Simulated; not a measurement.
# PbC (model cell, started as zinc blende): phonon inputs changed

Wanted: the effect of changed and faulty phonon settings on PbC (model cell, started as zinc blende).

Program: an electronic-structure code. Level of theory: DFT PBEsol, scalar-relativistic, plane waves, PAW. Results are calculated unless marked as measured.

The structure was built from a prototype and need not be the compound's stable phase.

**1. Set-up**

It takes space group F-43m (No. 216, cubic). The conventional cell has a = 5.273 Å, b = 5.273 Å, c = 5.273 Å, α = 90.00°, β = 90.00°, γ = 90.00°. Nearest to Pb lie 4 C at 2.28 Å. Nearest to C lie 4 Pb at 2.28 Å. Farther neighbours are not listed.

**2. The dispersion**

The cell comes from relaxations at this level that are not shown. Stability and thermal properties need the whole zone. Linear response on a 4×4×4 q mesh gives force constants as far as a supercell of that size would.

Contents of input.yaml:

```yaml
crystal:
  lattice:
    - [0.0, 2.6365247376, 2.6365247376]
    - [2.6365247376, 0.0, 2.6365247376]
    - [2.6365247376, 2.6365247376, 0.0]
  atoms:
    - { symbol: Pb, position: [0.0, 0.0, 0.0] }
    - { symbol: C, position: [0.25, 0.25, 0.25] }
kpoints:
  mp_grid: { grid: [12, 12, 12] }
hamiltonian:
  xc: pbesol
scf:
  occupations: { method: methfessel_paxton, width: 0.15 }
output:
  eigenvalues: true
phonons:
  method: dfpt
  qmesh: [4, 4, 4]
  temperatures: { t_max: 1000, t_step: 50 }
  qpath:
    path:
      - [[0.0, 0.0, 0.0], [-0.5, -0.5, 0.0], [-0.375, -0.375, 0.25]]
      - [[-0.375, 0.0, 0.375], [0.0, 0.0, 0.0], [0.0, 0.0, 0.5], [-0.5, -0.25, 0.25], [-0.5, -0.5, 0.0]]
    npoints: 10
```

On the command line:

```sh
> dft run input.yaml --threads 4 --pin off --max-ram 7168MiB --backend cpu --events-out ev --progress --plain --runs-dir out
```

Numbers of over 12 decimals in the logs are rounded to 6 here.

What it wrote:

```text
Warning: phonons: the dynamical matrix that this run interpolates holds no multipole term above the dipole-dipole one, and a site of this crystal is no centre of inversion, so its interpolated transverse optical and acoustic branches and sound speeds can stay off near Gamma, and the density of states and the thermodynamics with them. What a run solves at a wave vector of phonons.qpoints, Gamma apart, where the deck admits one, is free of this, and under fd what a larger phonons.supercell samples
Engine: dft, aarch64-unknown-linux-gnu
Pseudopotentials: kind: paw
Pseudopotential: Pb, paw, valence charge 14, recommended cutoff 420 eV (normal), Pb.paw
Pseudopotential: C, paw, valence charge 4, recommended cutoff 420 eV (normal), C.paw
Functional definition: PBEsol
  exchange = pbesol_x
  correlation = pbesol_c
Crystal: 2 atoms, lattice volume = 36.654 Å³
Basis set: ecut = 420 eV, 725 PW (Γ), exchange–correlation on 50×50×50 points (8 copies of the dense FFT grid, shifted against one another)
Bands: 13, of which v1, the nominal top of the filled ones, is band 9 counted from 1 (8 counted from 0)
Symmetry: 24 space group operations
k-points: 72 of 1728 (time reversal used)
Non-local potential: Pb, projectors of the file, l = 0: 2, l = 1: 2, l = 2: 2, l = 3: 2
Non-local potential: C, projectors of the file, l = 0: 2, l = 1: 2, l = 2: 1
PAW form: soft (Blöchl's): semilocal exchange-correlation on the pseudo side does not see the compensation charge
PAW frozen core: Pb, regenerated for the run's functional, and the local potential with it (the file was generated under x = pbe(κ = 0.804, μ = 0.219515), c = pbe(β = 0.066725))
PAW frozen core: C, regenerated for the run's functional, and the local potential with it (the file was generated under x = pbe(κ = 0.804, μ = 0.219515), c = pbe(β = 0.066725))
PAW one-centre angular grid: Pb, 590 points (default); XC on 64 Gauss nodes
PAW one-centre angular grid: C, 110 points (default); XC on 64 Gauss nodes
Initial density: superposition of atomic densities (neutral atoms: chi_scale 0, normalization atom), corrected by the library's trained network
Initial wavefunctions: pseudopotential atomic-orbital guess
Functional: x = pbesol(κ = 0.804, μ = 0.123457), c = pbesol(β = 0.046)
SCF iter   1: F=—  HF=-11998.722734 eV  |F-HF|=—  |Δ(HF+E_count)|=         —  Δρ=8.94e-3  dr2=4.05e-2  ethr=1.77e-3  ⟨swp⟩=5.7  Hψ=5569  notcnv=0
preconditioner: auto → none  [insulator: Δε(μ)=0.296 eV  Ē_g=16.838 eV  σ=0.150 eV  W_gap=0.60  n_scr=14 (ndim 8)  ℏωp=26.0 eV  f_vac=0.003  D(μ)=0.05/eV (n_scr^D=0)  ε∞_Penn≈3.4]
SCF iter   2: F=—  HF=-11998.712327 eV  |F-HF|=—  |Δ(HF+E_count)|=   1.04e-2  S|Δr|=    0.00e0  Δρ=3.03e-3  dr2=4.15e-3  ethr=2.25e-4  ⟨swp⟩=1.0  Hψ=1514  notcnv=0
SCF iter   3: F=—  HF=-11998.711392 eV  |F-HF|=—  |Δ(HF+E_count)|=   9.35e-4  S|Δr|=    0.00e0  Δρ=3.61e-4  dr2=3.08e-5  ethr=2.31e-5  ⟨swp⟩=2.2  Hψ=1156  notcnv=0
SCF iter   4: F=—  HF=-11998.711403 eV  |F-HF|=—  |Δ(HF+E_count)|=   1.11e-5  S|Δr|=    0.00e0  Δρ=1.46e-4  dr2=5.99e-6  ethr=1.71e-7  ⟨swp⟩=2.1  Hψ=1596  notcnv=0
SCF iter   5: F=—  HF=-11998.711405 eV  |F-HF|=—  |Δ(HF+E_count)|=   1.51e-6  S|Δr|=    0.00e0  Δρ=3.10e-5  dr2=4.92e-7  ethr=3.33e-8  ⟨swp⟩=3.0  Hψ=1709  notcnv=0
SCF iter   6: F=—  HF=-11998.711403 eV  |F-HF|=—  |Δ(HF+E_count)|=   1.50e-6  S|Δr|=    0.00e0  Δρ=3.36e-6  dr2=2.07e-9  ethr=2.73e-9  ⟨swp⟩=2.7  Hψ=1554  notcnv=0
SCF iter   7: F=—  HF=-11998.711403 eV  |F-HF|=—  |Δ(HF+E_count)|=  9.80e-10  S|Δr|=    0.00e0  Δρ=4.72e-7  dr2=4.51e-11  ethr=1.15e-11  ⟨swp⟩=2.4  Hψ=1579  notcnv=0
SCF iter   8: F=-11998.711403 eV  HF=-11998.711403 eV  |F-HF|=9.09e-12  |Δ(HF+E_count)|=  1.82e-12  S|Δr|=    0.00e0  Δρ=7.70e-8  dr2=2.73e-12  ethr=1.00e-12  ⟨swp⟩=8.2  Hψ=5313  notcnv=0
SCF 1 converged in 8 iterations: F = -11998.711403 eV  dr2 = 2.73e-12
  greatest PAW one-centre occupation: 0.978 electrons in one spin orbital (limit 2), on the Pb atom at site 0 (counted from 0), in its partial waves of l = 2
Initial density: read from a saved state, or passed on in memory by an earlier SCF of this step, an earlier step, the calling program or the single point that the run made first
iter 1 solved again at ethr=5.07e-7 eV; its pass at ethr=3.10e-3 eV (dr2=9.12e-5 eV) is discarded
SCF iter   1: F=—  HF=-11998.711405 eV  |F-HF|=—  |Δ(HF+E_count)|=         —  Δρ=3.43e-6  dr2=2.24e-9  ethr=5.07e-7  ⟨swp⟩=2.7  Hψ=7981  notcnv=0
eigensolver tolerance schedule: the retry pair's looser diagonalisation over-reported the residual by 40802.25 of it (diagonalisation noise at an unbounded share of the residual, at the tolerance the schedule requests for it); recorded, not acted on — ethr = c·dr2/N_el stays at c = 1.0e-1
preconditioner: auto → none  [insulator: Δε(μ)=0.316 eV  Ē_g=16.832 eV  σ=0.150 eV  W_gap=0.60  n_scr=14 (ndim 8)  ℏωp=26.0 eV  f_vac=0.003  D(μ)=0.06/eV (n_scr^D=0)  ε∞_Penn≈3.4]
[...]
SCF iter   3: F=—  HF=-11998.711403 eV  |F-HF|=—  |Δ(HF+E_count)|=  3.77e-10  S|Δr|=    0.00e0  Δρ=1.36e-6  dr2=3.60e-10  ethr=6.50e-12  ⟨swp⟩=2.0  Hψ=1469  notcnv=0
SCF iter   4: F=—  HF=-11998.711403 eV  |F-HF|=—  |Δ(HF+E_count)|=  1.09e-10  S|Δr|=    0.00e0  Δρ=7.81e-7  dr2=1.15e-10  ethr=2.00e-12  ⟨swp⟩=1.2  Hψ=1001  notcnv=0
SCF iter   5: F=—  HF=-11998.711403 eV  |F-HF|=—  |Δ(HF+E_count)|=  2.55e-11  S|Δr|=    0.00e0  Δρ=5.40e-7  dr2=5.42e-11  ethr=1.00e-12  ⟨swp⟩=1.0  Hψ=936  notcnv=0
SCF iter   6: F=—  HF=-11998.711403 eV  |F-HF|=—  |Δ(HF+E_count)|=  2.18e-11  S|Δr|=    0.00e0  Δρ=2.58e-7  dr2=1.21e-11  ethr=1.00e-12  ⟨swp⟩=1.0  Hψ=936  notcnv=0
SCF iter   7: F=-11998.711403 eV  HF=-11998.711403 eV  |F-HF|=1.82e-12  |Δ(HF+E_count)|=  3.64e-12  S|Δr|=    0.00e0  Δρ=3.52e-8  dr2=1.93e-13  ethr=1.00e-12  ⟨swp⟩=3.4  Hψ=2984  notcnv=0
SCF 2 converged in 7 iterations: F = -11998.711403 eV  dr2 = 1.93e-13
k-points: 280 of 1728 (irreducible under 4 space group operations, time reversal used)
iter 1 solved again at ethr=5.73e-7 eV; its pass at ethr=3.10e-3 eV (dr2=1.03e-4 eV) is discarded
SCF iter   1: F=—  HF=-11998.711482 eV  |F-HF|=—  |Δ(HF+E_count)|=         —  Δρ=3.37e-6  dr2=2.01e-9  ethr=5.73e-7  ⟨swp⟩=2.8  Hψ=27509  notcnv=0  defer=558
eigensolver tolerance schedule: the retry pair's looser diagonalisation over-reported the residual by 51230.91 of it (diagonalisation noise at an unbounded share of the residual, at the tolerance the schedule requests for it); recorded, not acted on — ethr = c·dr2/N_el stays at c = 1.0e-1
preconditioner: auto → none  [insulator: Δε(μ)=0.000 eV  Ē_g=16.832 eV  n_scr=14 (ndim 8)  ℏωp=26.0 eV  f_vac=0.003  ε∞_Penn≈3.4]
SCF iter   2: F=—  HF=-11998.711482 eV  |F-HF|=—  |Δ(HF+E_count)|=   7.20e-7  Δρ=2.31e-6  dr2=1.38e-9  ethr=1.12e-11  ⟨swp⟩=4.0  Hψ=9208  notcnv=0  defer=539
SCF iter   3: F=—  HF=-11998.711482 eV  |F-HF|=—  |Δ(HF+E_count)|=  4.09e-10  Δρ=1.16e-6  dr2=2.75e-10  ethr=7.66e-12  ⟨swp⟩=2.0  Hψ=4314  notcnv=0  defer=539
SCF iter   4: F=-11998.711482 eV  HF=-11998.711482 eV  |F-HF|=5.46e-11  |Δ(HF+E_count)|=  1.02e-10  Δρ=5.67e-7  dr2=7.63e-11  ethr=1.00e-12  ⟨swp⟩=6.3  Hψ=19121  notcnv=0
WARN: a fill by count may have filled part of one level: at k-index 0 the highest filled band, 10.477181 eV, and the lowest empty band, 10.477181 eV, stand 1.776e-15 eV apart, within the solve's uncertainty, 1.000e-5 eV. If they are one level, whatever splits it, however little, can move the result. A smearing (`scf.occupations.method` with a `width`) well over the split that the run's distortions make, where the dec [...]
SCF 3 converged in 4 iterations: F = -11998.711482 eV  dr2 = 7.63e-11
NSCF: frozen V_eff on 75 k-points
phonons: the run's symmetry doesn't show that the Born effective charges vanish, and it interpolates frequencies without the dipole-dipole term. In a polar insulator or semiconductor they then lack LO-TO splitting, and the branches near Gamma, sound speeds, density of states, thermodynamics and thermal conductivity can be off. Where the input admits it, phonons.dielectric: true or phonons.non_analytic_term supplies t [...]
NSCF: frozen V_eff on 72 k-points
NSCF: frozen V_eff on 163 k-points
DFPT response loops at q = (0, 0, 0) (fractional): preconditioner auto → Kerker (q_TF=auto, 2.423 Å⁻¹) (partly filled bands, converged f_vac=0.003); β = 1.00, the filter's whole step (`scf.mixing.beta` (0.50) is not read by the response loops under this deck's `scf.mixing.preconditioner`; to damp them name `kerker` or `kerker_dos`, under which they read `scf.mixing.beta`, and type it under 1.00, their step now; both keys bind the ground state too); Broyden in place of MSR1
NSCF: frozen V_eff on 1872 k-points
DFPT response loops at q = (0, 0, 0.25) (fractional): mixed as the last ones told, above
NSCF: frozen V_eff on 952 k-points
DFPT response loops at q = (0, 0, -0.5) (fractional): mixed as the last ones told, above
NSCF: frozen V_eff on 1020 k-points
DFPT response loops at q = (0, 0.25, 0.25) (fractional): mixed as the last ones told, above
NSCF: frozen V_eff on 3456 k-points
DFPT response loops at q = (0, 0.25, -0.5) (fractional): mixed as the last ones told, above
NSCF: frozen V_eff on 1872 k-points
DFPT response loops at q = (0, 0.25, -0.25) (fractional): mixed as the last ones told, above
NSCF: frozen V_eff on 560 k-points
DFPT response loops at q = (0, -0.5, -0.5) (fractional): mixed as the last ones told, above
NSCF: frozen V_eff on 1020 k-points
DFPT response loops at q = (0.25, -0.5, -0.25) (fractional): mixed as the last ones told, above
SCF converged after 8 iterations
Stability not checked: this state was not tested for a lower state beside it, because cold or Methfessel-Paxton smearing, or corrected tetrahedra, fill the levels in a way that the test cannot read (fill_not_monotonic; see scf.lower_state_search)
Free energy (F): -11998.711403 eV
Harris-Foulkes:  -11998.711403 eV  (|F-HF|=9.09e-12)
Internal energy: -11998.711577 eV  (E = F + TS)
E sigma→0 (E₀):  -11998.711447 eV
Entropy (-TS):   0.000174 eV (0.087 meV/atom)
Fermi energy:    10.494368 eV
Step filling:    the computed levels leave a gap of 0.0000 eV = 0.0 smearing widths at the electron count; against every level under it full and every level over it empty, smearing changes F+E_penalty+E_count by +0.079 meV and its σ→0 estimate by +0.036 meV
--- Per-component energies (eV) ---
  E_band       = -24.257890
  E_kinetic    = 376.541977
  E_local      = -1130.329189  (includes V_loc(G=0)·N_el)
  E_nonlocal   = 380.758037
  E_hartree    = 444.813999
  E_xc         = -263.693503
  E_vxc        = -188.604443  (∫ρ·V_xc dr)
  E_paw        = -10357.093886  (= ΣΔE_a)
  E_vpaw       = -352.252281  (= ΣTr[D̂ρ^β])
  E_aug_tail   = 0.000050  (compensation charges beyond the density's cutoff)
  E_ewald      = -1449.792280
  E_core_change = 0.083217  (= ΣΔE_core)
  E_smearing   = 0.000174  (= −TS)
  E_closure    = -0.000000  (closes the sum)
  Σ components = -11998.711403   (vs F -11998.711403, Δ=0.00e0)
--- Band table (eV; the first three rows and the last of 72) ---
  k-point 0: bands = [... 5 lower, -3.5356, 9.2633, 10.4772, 10.4772, 10.4772, 15.9451, 15.9451, 15.9451]
  k-point 1: bands = [... 5 lower, -3.4228, 8.6331, 10.3724, 10.3724, 10.7935, 15.5565, 16.0746, 16.0746]
  k-point 2: bands = [... 5 lower, -3.0878, 7.3792, 10.1081, 10.1081, 11.1097, 15.1952, 16.3721, 16.3721]
  k-point 71: bands = [... 5 lower, 1.0883, 1.9840, 6.5073, 6.8560, 14.1307, 14.6447, 16.5012, 18.1797]
--- Phonons (Γ-DFPT): 2 representative perturbations + reference (Σ response iterations 7) ---
  ASR residual: 2.332e-5 → 0.000e0 eV/Å²; symmetrization residual: 9.942e-7 eV/Å²
  ASR residual per site (eV/Å²): 9.24e-6 2.33e-5
  Γ frequencies (cm⁻¹): 0.00 0.00 0.00 468.99 468.99 468.99
--- Phonons (arbitrary-q DFPT): 8 irreducible q on the 4×4×4 mesh ---
  q = [0.0000, 0.0000, 0.0000] (star 1, of the zone-centre solve; hermiticity 2.17e-7, symmetrization 1.75e-12): -0.00 0.00 0.00 468.99 468.99 468.99
  q = [0.0000, 0.0000, 0.2500] (star 8, 2 solved perturbations on 936 of 1728 k-point pairs; hermiticity 1.26e-7, symmetrization 1.04e-12): 48.05 48.05 115.12 485.18 485.18 544.50
  q = [0.0000, 0.0000, -0.5000] (star 4, 2 solved perturbations on 476 of 1728 k-point pairs; hermiticity 7.20e-8, symmetrization 3.60e-11): 61.57 61.57 162.86 489.54 489.54 544.45
  q = [0.0000, 0.2500, 0.2500] (star 6, 4 solved perturbations in 1608 linear systems a pass and spin channel, the states on 510 of 1728 k-point pairs; hermiticity 2.31e-7, symmetrization 1.11e-12): 66.81 66.81 114.13 496.73 496.73 546.96
  q = [0.0000, 0.2500, -0.5000] (star 24, 4 solved perturbations in 5328 linear systems a pass and spin channel, the states on 1728 of 1728 k-point pairs; hermiticity 9.78e-8, symmetrization 2.98e-11): 76.15 97.44 145.96 501.23 505.89 552.64
  q = [0.0000, 0.2500, -0.2500] (star 12, 4 solved perturbations in 2892 linear systems a pass and spin channel, the states on 936 of 1728 k-point pairs; hermiticity 1.00e-7, symmetrization 1.42e-12): 67.30 97.89 133.41 495.12 504.97 553.23
  q = [0.0000, -0.5000, -0.5000] (star 3, 4 solved perturbations in 886 linear systems a pass and spin channel, the states on 280 of 1728 k-point pairs; hermiticity 4.14e-9, symmetrization 9.26e-11): 82.90 82.90 166.98 506.21 506.21 545.90
  q = [0.2500, -0.5000, -0.2500] (star 6, 4 solved perturbations in 1544 linear systems a pass and spin channel, the states on 510 of 1728 k-point pairs; hermiticity 1.60e-7, symmetrization 6.72e-11): 92.34 111.38 141.64 502.20 515.51 556.49
  sum rule: each row above includes the acoustic sum rule's correction from the zone centre's row sums; it moved no ω² by more than (0.73 cm⁻¹)²
  mesh force constants: q→R imaginary residual 1.66e-18; ASR residual 2.332e-5 → 0.000e0 eV/Å²; symmetrization residual 7.105e-15 eV/Å²
  interpolated dispersion: 62 rows × 6 modes
  density of states and harmonic sums: on the 20×20×20 q-mesh, interpolated from the force constants of a 4×4×4 supercell (no non-analytic term)
  largest difference from the sums on the solved wave vectors: F 1.19e-2 eV, S 1.59e-5 and C_V 4.01e-6 eV/K
  zero-point energy: 0.114110 eV/cell   skipped modes (ω ≤ 0): 3   left out of the sums: 6.25e-5 of the cell's modes: C_V's classical limit lies that fraction below 3 k_B per atom; for a crystal, a wire or a layer, F and S can be off by more, and a phonons.interpolated_qmesh denser along its periods is the remedy for the sampling
```

The job ended after 2.9 min (4 threads of Arm Neoverse V2, shared host; peak memory 2 GiB).

Numbers from this step:

- volume per atom: 18.33 Å³
- gap on the k-mesh: 0 eV
- sum-rule residual before enforcement: 2.33e-5 eV/Å²
- lowest frequency on the path: 0 cm⁻¹
- point group: -43m
- highest frequency on the path or at a solved wavevector: 558.6 cm⁻¹
- mean frequency: 306.8 cm⁻¹
- Debye temperature (second moment): 692 K
- logarithmic mean frequency: 217.4 cm⁻¹
- highest optical mode at the zone centre (no LO-TO term): 469.0 cm⁻¹
- lowest optical zone-centre mode: 469.0 cm⁻¹
- lowest mode on the q mesh (acoustic modes at Γ apart): 48.05 cm⁻¹
- zero-point energy per atom: 57.06 meV
- heat capacity at 300 K: 19.89 J/(mol atoms K)
- vibrational entropy at 300 K: 26.79 J/(mol atoms K)
- edges of the widest gap between branches, on path and mesh: 167, 469 cm⁻¹

Frequencies (cm⁻¹) solved at each irreducible wavevector; negative means imaginary. Frequencies by wavevector, by row:

| q in reciprocal lattice units | star | mode 1 | mode 2 | mode 3 | mode 4 | mode 5 | mode 6 |
| --- | --- | --- | --- | --- | --- | --- | --- |
| 0 0 0 | 1 | 0 | 0 | 0 | 469 | 469 | 469 |
| 0 0 0.25 | 8 | 48 | 48 | 115.1 | 485.2 | 485.2 | 544.5 |
| 0 0 -0.5 | 4 | 61.6 | 61.6 | 162.9 | 489.5 | 489.5 | 544.5 |
| 0 0.25 0.25 | 6 | 66.8 | 66.8 | 114.1 | 496.7 | 496.7 | 547 |
| 0 0.25 -0.5 | 24 | 76.2 | 97.4 | 146 | 501.2 | 505.9 | 552.6 |
| 0 0.25 -0.25 | 12 | 67.3 | 97.9 | 133.4 | 495.1 | 505 | 553.2 |
| 0 -0.5 -0.5 | 3 | 82.9 | 82.9 | 167 | 506.2 | 506.2 | 545.9 |
| 0.25 -0.5 -0.25 | 6 | 92.3 | 111.4 | 141.6 | 502.2 | 515.5 | 556.5 |

Symmetry leaves 8 wavevectors to solve. The lowest mode among them, the acoustic zeros apart, lies at q = (0, 0, 0.25) and is real, 48.0 cm⁻¹.

(Part 1 of 2 ends here.)

[Logs are printed without paths, hosts, clocks, repeated set-up lines and the standing remarks that a program may print on its own settings, such as how far it seeks lower states.]

[Hosts, paths, dates, database ids (printed as entryN), source tags and the programs' standing remarks are cut or masked in the printed files.]
